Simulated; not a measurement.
# 1T-MnO2 monolayer: dipole of the cell against applied field, fitted and tested on a withheld row

System: 1T-MnO2 monolayer, 2 O and 1 Mn in the cell. Cell as run: a = 2.884, b = 2.884, c = 19.913 Å, angles 90.0, 90.0, 120.0°, 3 atoms. From the study “1T-MnO2 monolayer in a perpendicular field”.

Method: plane-wave DFT, PBE+U-D3(BJ), built-in PAW; response to a field along the normal, atoms held. The program's warnings: stability check not made and xc potential rough in thin density. Semilocal functionals give gaps that are too small, and excitons are not included.

Results; the value marked ? is withheld:

```tsv
applied field (V/Å)	dipole of the cell (e·Å)
-0.05	?
0	0.00000
0.05	0.00602
0.1	0.01204
0.2	0.02408
0.3	0.03613
```

**Question.** Choose a law, fit it, and give the withheld dipole of the cell (applied field = -0.05 V/Å).

**Law.** In a weak field the induced dipole is proportional to the field, so the points should lie on a straight line whose intercept is the permanent dipole. In symbols, p = c0 + c1 F, with dipole of the cell in e·Å.

**Fit.** Least squares on 5 rows: the means are 0.13 for F and 0.015654 for the value; the sums about the means are Sxx = 0.058 and Sxy = 0.0069849. So c1 = Sxy/Sxx = 0.120429 and c0 = 0.015654 − c1 × 0.13 = -1.8103e-6.

```tsv
applied field (V/Å)	computed	fit	computed − fit
0	0.00000	-0.000002	0.000002
0.05	0.00602	0.006020	0.000000
0.1	0.01204	0.012041	-0.000001
0.2	0.02408	0.024084	-0.000004
0.3	0.03613	0.036127	0.000003
```

The slope, 0.12 e Å²/V, is the response of the cell; times 14.40 eV Å it is a polarisability volume α of 1.73 Å³. Over the cell's area of 7.205 Å², 4πα/A = 3.02 Å, which in a slab model is d (1 − 1/ε).

**Prediction.** At applied field = -0.05 V/Å the law predicts -0.006023 e·Å. The computed value is -0.00602 e·Å, within one unit of its last digit of the prediction. The row lies beyond the fitted rows, so this is an extrapolation. The miss is of the size of the rounding of the printed values.

Wall times in the study that this comes from, which may hold more runs than are used here (PBE+U-D3(BJ), spin-polarised, MnO2, 3 atoms, k-mesh 18×18×1, cutoff 420 eV), all on 2 threads of Intel Xeon 6975P-C (Granite Rapids), shared host:

| run | runs | wall time |
| --- | --- | --- |
| SCF, bands and DOS | 2 | 21 to 22 s each |
| SCF and bands | 4 | 13 to 14 s each |

[Logs are printed without paths, hosts, clocks, repeated set-up lines and the standing remarks that a program may print on its own settings, such as how far it seeks lower states.]

[Hosts, paths, dates, database ids (printed as entryN), source tags and the programs' standing remarks are cut or masked in the printed files.]

[Maps of the electrostatic potential energy from the program leave out the sawtooth potential of an applied field or a dipole correction, so their vacuum need not be flat; planar profiles and work functions include it.]
